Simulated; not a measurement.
## Elastic response of void in Rb2H4Pd (98 atoms)

Aim: relax void in Rb2H4Pd (98 atoms), then change its volume and shape to read moduli from the stress.

Program: an electronic-structure code. Level of theory: Kohn-Sham DFT, r2SCAN, PAW (set soft_2), plane waves. Results are calculated unless marked as measured.

**1. Set-up**

The cell holds 98 atoms: 28 Rb, 56 H and 14 Pd. Its edges and angles: a = 11.654 Å, b = 11.654 Å, c = 16.990 Å, α = 90.0°, β = 90.0°, γ = 90.0°. It derives from Rb2H4Pd (P4_2/mnm, COD entry), repeated 2×2×2. P4_2/mnm (COD entry) Rb2H4Pd (cell 5.827, 5.827, 8.495, 90, 90, 90), 2 x 2 x 2 conventional cells, the 4 Rb, 8 H, 2 Pd nearest the centre removed; not relaxed, displaced by a Gaussian of 0.02 Å. Nearest the centre at fractional (0.520, 0.540, 0.507): Rb44 at 3.77 Å, Rb31 at 3.90 Å, Rb68 at 3.92 Å, Rb55 at 4.05 Å, H73 at 4.69 Å, H48 at 4.74 Å, H37 at 4.81 Å, H74 at 4.92 Å.

What the set-up can't give: The main run has no spin polarisation, so any moments at edges, vacancies or dangling bonds can't form in it. Only the Γ point is sampled.

**2. Single point at the start**

The forces at the start show how far the geometry lies from a minimum of this functional.

input.yaml reads:

```yaml
crystal:
  lattice:
    - [11.654, 0.0, 0.0]
    - [0.0, 11.654, 0.0]
    - [0.0, 0.0, 16.99]
  atoms:
    - { symbol: Rb, position: [0.00128, 0.24726, 0.12611] }
    - { symbol: Rb, position: [0.00134, 0.25298, 0.37446] }
    - { symbol: Rb, position: [0.25251, 0.99611, 0.12547] }
    - { symbol: Rb, position: [0.24849, 0.00196, 0.37463] }
    - { symbol: H, position: [0.09745, 0.1008, 0.9978] }
    - { symbol: H, position: [0.40203, 0.398, 0.00056] }
    - { symbol: H, position: [0.14726, 0.35399, 0.24973] }
    - { symbol: H, position: [0.35082, 0.14734, 0.25091] }
    - { symbol: H, position: [0.99907, 0.00138, 0.09895] }
    - { symbol: H, position: [0.25372, 0.24932, 0.34736] }
    - { symbol: H, position: [0.25083, 0.24841, 0.152] }
    - { symbol: H, position: [0.99788, 0.99956, 0.40003] }
    - { symbol: Pd, position: [0.99982, 0.00301, 0.99735] }
    - { symbol: Pd, position: [0.24958, 0.24865, 0.24794] }
    - { symbol: Rb, position: [0.99805, 0.2503, 0.62574] }
    - { symbol: Rb, position: [0.99947, 0.24459, 0.87469] }
    - { symbol: Rb, position: [0.25035, 0.99684, 0.62629] }
    - { symbol: Rb, position: [0.25035, 0.00017, 0.87488] }
    - { symbol: H, position: [0.09956, 0.10093, 0.49973] }
    - { symbol: H, position: [0.14795, 0.34998, 0.75154] }
    - { symbol: H, position: [0.35151, 0.15026, 0.74745] }
    - { symbol: H, position: [0.99768, 0.99906, 0.59993] }
    - { symbol: H, position: [0.24828, 0.24949, 0.84847] }
    - { symbol: H, position: [0.25091, 0.24857, 0.65357] }
    - { symbol: H, position: [0.99966, 0.00054, 0.90203] }
    - { symbol: Pd, position: [0.00349, 0.00102, 0.49909] }
    - { symbol: Pd, position: [0.25042, 0.24999, 0.74986] }
    - { symbol: Rb, position: [0.99608, 0.74748, 0.12497] }
    - { symbol: Rb, position: [0.99915, 0.75009, 0.3745] }
    - { symbol: Rb, position: [0.25306, 0.50013, 0.12528] }
    - { symbol: Rb, position: [0.24972, 0.49805, 0.37498] }
    - { symbol: H, position: [0.10169, 0.60044, 0.99986] }
    - { symbol: H, position: [0.39756, 0.8952, 0.99995] }
    - { symbol: H, position: [0.14894, 0.85044, 0.24807] }
    - { symbol: H, position: [0.35352, 0.65115, 0.24823] }
    - { symbol: H, position: [0.00257, 0.501, 0.09966] }
    - { symbol: H, position: [0.2508, 0.74935, 0.34874] }
    - { symbol: H, position: [0.25242, 0.75083, 0.15053] }
    - { symbol: H, position: [0.99977, 0.50211, 0.40178] }
    - { symbol: Pd, position: [0.99755, 0.49942, 0.001] }
    - { symbol: Pd, position: [0.24863, 0.7523, 0.24886] }
    - { symbol: Rb, position: [0.00041, 0.75008, 0.62467] }
    - { symbol: Rb, position: [0.00055, 0.74919, 0.87434] }
    - { symbol: Rb, position: [0.24999, 0.50166, 0.62581] }
    - { symbol: Rb, position: [0.25204, 0.49862, 0.87619] }
    - { symbol: H, position: [0.09812, 0.60511, 0.50122] }
    - { symbol: H, position: [0.14671, 0.85118, 0.74789] }
    - { symbol: H, position: [0.35006, 0.64704, 0.74968] }
    - { symbol: H, position: [0.99775, 0.49868, 0.6012] }
    - { symbol: H, position: [0.25315, 0.75186, 0.85] }
    - { symbol: H, position: [0.99928, 0.49946, 0.90007] }
    - { symbol: Pd, position: [0.00129, 0.49983, 0.5009] }
    - { symbol: Pd, position: [0.25207, 0.74976, 0.74829] }
    - { symbol: Rb, position: [0.50124, 0.25109, 0.12617] }
    - { symbol: Rb, position: [0.50091, 0.25033, 0.37609] }
    - { symbol: Rb, position: [0.75295, 0.99927, 0.12625] }
    - { symbol: Rb, position: [0.74924, 0.99848, 0.3749] }
    - { symbol: H, position: [0.59989, 0.10277, 0.00127] }
    - { symbol: H, position: [0.90204, 0.40016, 0.99867] }
    - { symbol: H, position: [0.6465, 0.3496, 0.25151] }
    - { symbol: H, position: [0.84823, 0.14823, 0.24854] }
    - { symbol: H, position: [0.49916, 0.99849, 0.09932] }
    - { symbol: H, position: [0.75297, 0.2517, 0.34933] }
    - { symbol: H, position: [0.75343, 0.25017, 0.15102] }
    - { symbol: H, position: [0.49867, 0.00118, 0.39994] }
    - { symbol: Pd, position: [0.49811, 0.00212, 0.00127] }
    - { symbol: Pd, position: [0.75098, 0.24676, 0.24942] }
    - { symbol: Rb, position: [0.49835, 0.25131, 0.62509] }
    - { symbol: Rb, position: [0.49865, 0.24926, 0.87365] }
    - { symbol: Rb, position: [0.75176, 0.99912, 0.62402] }
    - { symbol: Rb, position: [0.74914, 0.99919, 0.87735] }
    - { symbol: H, position: [0.59957, 0.10272, 0.49901] }
    - { symbol: H, position: [0.89778, 0.40067, 0.50235] }
    - { symbol: H, position: [0.64936, 0.34868, 0.74999] }
    - { symbol: H, position: [0.84671, 0.14797, 0.75105] }
    - { symbol: H, position: [0.50138, 0.99964, 0.59801] }
    - { symbol: H, position: [0.74817, 0.25268, 0.84734] }
    - { symbol: H, position: [0.75157, 0.24873, 0.65265] }
    [... 14 atom lines left out ...]
    - { symbol: H, position: [0.8997, 0.89867, 0.499] }
    - { symbol: H, position: [0.64898, 0.85328, 0.75167] }
    - { symbol: H, position: [0.85066, 0.64491, 0.75033] }
    - { symbol: H, position: [0.75148, 0.74909, 0.84977] }
    - { symbol: H, position: [0.50194, 0.50171, 0.90102] }
    - { symbol: Pd, position: [0.75148, 0.75101, 0.75007] }
kpoints:
  mp_grid: { grid: [1, 1, 1] }
hamiltonian:
  xc: r2scan
scf:
  occupations: { method: gaussian, width: 0.05 }
output:
  forces: true
```

Run with:

```console
dft run input.yaml --threads 8 --pin off --max-ram 15872MiB --backend cpu --events-out ev --progress --plain --runs-dir out
```

Log:

```text
Engine: dft, x86_64-unknown-linux-gnu
Pseudopotentials: kind: paw
Pseudopotential: Rb, paw, valence charge 9, recommended cutoff 500 eV (meta_gga), Rb.paw
Pseudopotential: H, paw, valence charge 1, recommended cutoff 500 eV (meta_gga), H.paw
Pseudopotential: Pd, paw, valence charge 18, recommended cutoff 500 eV (meta_gga), Pd.paw
[... 6 lines on functional and potentials left out ...]
Crystal: 98 atoms, lattice volume = 2307.509 Å³
Basis set: ecut = 500 eV, 58581 PW (Γ), exchange–correlation on 360×360×500 points (64 copies of the dense FFT grid, shifted against one another)
Bands: 378, of which v1, the nominal top of the filled ones, is band 280 counted from 1 (279 counted from 0)
Symmetry: 1 space group operations
Space group: P1 (ITA 1), of the structure as read, at distance tolerance 1.3e-4 Å
k-points: 1
[... 9 lines on functional and potentials left out ...]
Initial density: superposition of atomic densities (neutral atoms: chi_scale 0, normalization atom), corrected by the library's trained network
Initial wavefunctions: pseudopotential atomic-orbital guess
Functional: x = r2scan, c = r2scan; τ floored in thin density (d = 2e-4 eV/Å³)
SCF iter   1: F=—  HF=-190498.654855 eV  |F-HF|=—  |Δ(HF+E_count)|=         —  Δρ=8.36e-3  dr2=4.93e0  dr2_τ=6.83e-1  ethr=1.77e-3  ⟨swp⟩=6.0  Hψ=1513  notcnv=0  defer=73
preconditioner: auto → Resta (q_TF=auto, 2.155 Å⁻¹)  ε∞=2.9  [insulator: Δε(μ)=0.342 eV  Ē_g=11.180 eV  σ=0.050 eV  W_gap=1.00  n_scr=374 (ndim 8)  ℏωp=15.3 eV  f_vac=0.226  D(μ)=0.00/eV (n_scr^D=0)  ε∞_Penn≈2.9]
SCF iter   2: F=—  HF=-190499.920032 eV  |F-HF|=—  |Δ(HF+E_count)|=    1.27e0  Δρ=1.54e-2  dr2=2.15e1  dr2_τ=2.26e-1  ethr=8.80e-4  ⟨swp⟩=3.0  Hψ=535  notcnv=0  defer=89  recentre
preconditioner: auto → LDOS  [insulator: Δε(μ)=0.066 eV  Ē_g=11.195 eV  σ=0.050 eV  W_gap=0.65  n_scr=374 (ndim 8)  ℏωp=15.3 eV  f_vac=0.227  D(μ)=29.16/eV (n_scr^D=124)  ε∞_Penn≈2.9  β→1.0]
SCF iter   3: F=—  HF=-190498.394779 eV  |F-HF|=—  |Δ(HF+E_count)|=    1.53e0  Δρ=5.27e-3  dr2=1.77e0  dr2_τ=1.26e-2  ethr=8.80e-4  ⟨swp⟩=2.0  Hψ=446  notcnv=0  defer=89
SCF iter   4: F=—  HF=-190498.390609 eV  |F-HF|=—  |Δ(HF+E_count)|=   4.17e-3  Δρ=6.30e-3  dr2=3.16e0  dr2_τ=2.99e-2  ethr=3.17e-4  ⟨swp⟩=2.0  Hψ=490  notcnv=0  defer=39
automatic band count: iteration 4 solves 325 bands in place of 378: the levels show a gap, and the empty bands left out lie too high to hold charge; the band table lists the bands solved (type scf.n_extra_bands for more)
SCF iter   5: F=—  HF=-190498.265995 eV  |F-HF|=—  |Δ(HF+E_count)|=   1.25e-1  Δρ=1.39e-3  dr2=7.33e-2  dr2_τ=4.11e-3  ethr=3.17e-4  ⟨swp⟩=2.0  Hψ=293  notcnv=0  defer=39
SCF iter   6: F=—  HF=-190498.274169 eV  |F-HF|=—  |Δ(HF+E_count)|=   8.17e-3  Δρ=1.53e-3  dr2=2.37e-1  dr2_τ=2.98e-3  ethr=1.31e-5  ⟨swp⟩=2.0  Hψ=494  notcnv=0  defer=36
SCF iter   7: F=—  HF=-190498.269529 eV  |F-HF|=—  |Δ(HF+E_count)|=   4.64e-3  Δρ=9.59e-4  dr2=7.81e-2  dr2_τ=9.84e-4  ethr=1.31e-5  ⟨swp⟩=2.0  Hψ=383  notcnv=0  defer=36
SCF iter   8: F=—  HF=-190498.268906 eV  |F-HF|=—  |Δ(HF+E_count)|=   6.23e-4  Δρ=5.65e-4  dr2=2.78e-2  dr2_τ=1.41e-4  ethr=1.31e-5  ⟨swp⟩=1.0  Hψ=289  notcnv=0  defer=36
SCF iter   9: F=—  HF=-190498.268757 eV  |F-HF|=—  |Δ(HF+E_count)|=   1.49e-4  Δρ=2.78e-4  dr2=6.66e-3  dr2_τ=6.64e-5  ethr=4.97e-6  ⟨swp⟩=2.0  Hψ=290  notcnv=0  defer=36
SCF iter  10: F=—  HF=-190498.268613 eV  |F-HF|=—  |Δ(HF+E_count)|=   1.44e-4  Δρ=1.48e-4  dr2=1.83e-3  dr2_τ=1.25e-5  ethr=1.19e-6  ⟨swp⟩=2.0  Hψ=378  notcnv=0  defer=36
SCF iter  11: F=—  HF=-190498.268594 eV  |F-HF|=—  |Δ(HF+E_count)|=   1.83e-5  Δρ=8.14e-5  dr2=4.19e-4  dr2_τ=7.38e-6  ethr=3.26e-7  ⟨swp⟩=2.0  Hψ=385  notcnv=0  defer=36
SCF iter  12: F=—  HF=-190498.268591 eV  |F-HF|=—  |Δ(HF+E_count)|=   3.14e-6  Δρ=5.31e-5  dr2=1.85e-4  dr2_τ=3.81e-6  ethr=7.48e-8  ⟨swp⟩=2.0  Hψ=393  notcnv=0  defer=36
SCF iter  13: F=—  HF=-190498.268545 eV  |F-HF|=—  |Δ(HF+E_count)|=   4.65e-5  Δρ=2.59e-5  dr2=3.04e-5  dr2_τ=1.05e-6  ethr=3.31e-8  ⟨swp⟩=2.0  Hψ=385  notcnv=0  defer=36
SCF iter  14: F=—  HF=-190498.267868 eV  |F-HF|=—  |Δ(HF+E_count)|=   6.76e-4  Δρ=1.23e-5  dr2=6.23e-6  dr2_τ=1.27e-7  ethr=5.43e-9  ⟨swp⟩=2.0  Hψ=430  notcnv=0  defer=36
SCF iter  15: F=—  HF=-190498.267869 eV  |F-HF|=—  |Δ(HF+E_count)|=   6.67e-7  Δρ=8.52e-6  dr2=2.95e-6  dr2_τ=1.22e-7  ethr=1.11e-9  ⟨swp⟩=2.0  Hψ=397  notcnv=0  defer=36
SCF iter  16: F=—  HF=-190498.267869 eV  |F-HF|=—  |Δ(HF+E_count)|=   1.41e-8  Δρ=5.92e-6  dr2=1.46e-6  dr2_τ=6.82e-8  ethr=5.26e-10  ⟨swp⟩=2.0  Hψ=540  notcnv=0  defer=36
SCF iter  17: F=—  HF=-190498.267869 eV  |F-HF|=—  |Δ(HF+E_count)|=   1.81e-8  Δρ=2.28e-6  dr2=2.24e-7  dr2_τ=9.84e-9  ethr=2.61e-10  ⟨swp⟩=2.0  Hψ=522  notcnv=0  defer=36
SCF iter  18: F=-190498.267869 eV  HF=-190498.267869 eV  |F-HF|=3.29e-9  |Δ(HF+E_count)|=   9.02e-9  Δρ=7.82e-7  dr2=2.39e-8  dr2_τ=6.57e-10  ethr=1.79e-11  ⟨swp⟩=4.0  Hψ=987  notcnv=0
SCF 1 converged in 18 iterations: F = -190498.267869 eV  dr2 = 2.39e-8
  greatest PAW one-centre occupation: 1.003 electrons in one spin orbital (limit 2), on the Pd atom at site 52 (counted from 0), in its partial waves of l = 0
SCF converged after 18 iterations
Free energy (F): -190498.267869 eV
Harris-Foulkes:  -190498.267869 eV  (|F-HF|=3.29e-9)
Internal energy: -190498.261034 eV  (E = F + TS)
E sigma→0 (E₀):  -190498.264451 eV
Entropy (-TS):   -0.006835 eV (-0.070 meV/atom)
Fermi energy:    3.038748 eV
--- Per-component energies (eV) ---
  E_band       = -9258.647490
  E_kinetic    = 13363.172456
  E_local      = -82056.214533  (includes V_loc(G=0)·N_el)
  E_nonlocal   = 7906.723900
  E_hartree    = 32577.825856
  E_xc         = -6245.958298
  E_vxc        = -8210.644839  (∫ρ·V_xc dr)
  E_paw        = -126594.847554  (= ΣΔE_a)
  E_vpaw       = -5933.317221  (= ΣTr[D̂ρ^β])
  E_aug_tail   = -0.020951  (compensation charges beyond the density's cutoff)
  E_vtau       = 515.999412  (kinetic-family band-sum trace: ∫τ·v_τ [+ j·A + Jᵃ·Aᵃ] dr)
  E_ewald      = -29438.498732
  E_core_change = -10.443179  (= ΣΔE_core)
  E_smearing   = -0.006835  (= −TS)
  E_closure    = 0.000000  (closes the sum)
  Σ components = -190498.267869   (vs F -190498.267869, Δ=0.00e0)
--- Forces (eV/Å), atoms counted from 1 ---
  atom   1  Rb    -0.06493681     0.08129771     0.02472409
  atom   2  Rb    -0.29996831     0.17998669     0.01438239
  atom   3  Rb    -0.05118510     0.03234314     0.01275446
  atom   4  Rb     0.29350696    -0.22843905    -0.12071875
  atom   5  H      0.21471960     0.17567052    -0.02493431
  atom   6  H     -0.03018266    -0.05491447    -0.04640871
  atom   7  H      0.44010082    -0.42616605    -0.09634554
  atom   8  H     -0.31787228     0.31347742    -0.14463553
  atom   9  H      0.05567819     0.03647628    -0.69095421
  atom  10  H     -0.02338208     0.06108101    -0.25519292
  atom  11  H     -0.04174012    -0.03838846    -0.00448382
  atom  12  H      0.17175332     0.07037056     0.54638846
  atom  13  Pd    -0.47562727    -0.72971857     0.94944814
  atom  14  Pd     0.08077164     0.29297041     0.67223712
[...]
atom  97  H     -0.04497814    -0.12219998     0.41762675
  atom  98  Pd    -0.17325875    -0.18980644     1.65975216
  max |Σ_I F_I| component: 3.60e-5 eV/Å
```

The job ended after 93 s (8 threads of Intel Xeon at 2.70GHz, shared host; peak memory 6.2 GiB; 10 min of CPU time).

The r.m.s. force at the start is 0.35 eV/Å.

[end of part 1 of 3]

[Logs are printed without paths, hosts, clocks, repeated set-up lines and the standing remarks that a program may print on its own settings, such as how far it seeks lower states.]

[Hosts, paths, dates, database ids (printed as entryN), source tags and the programs' standing remarks are cut or masked in the printed files.]
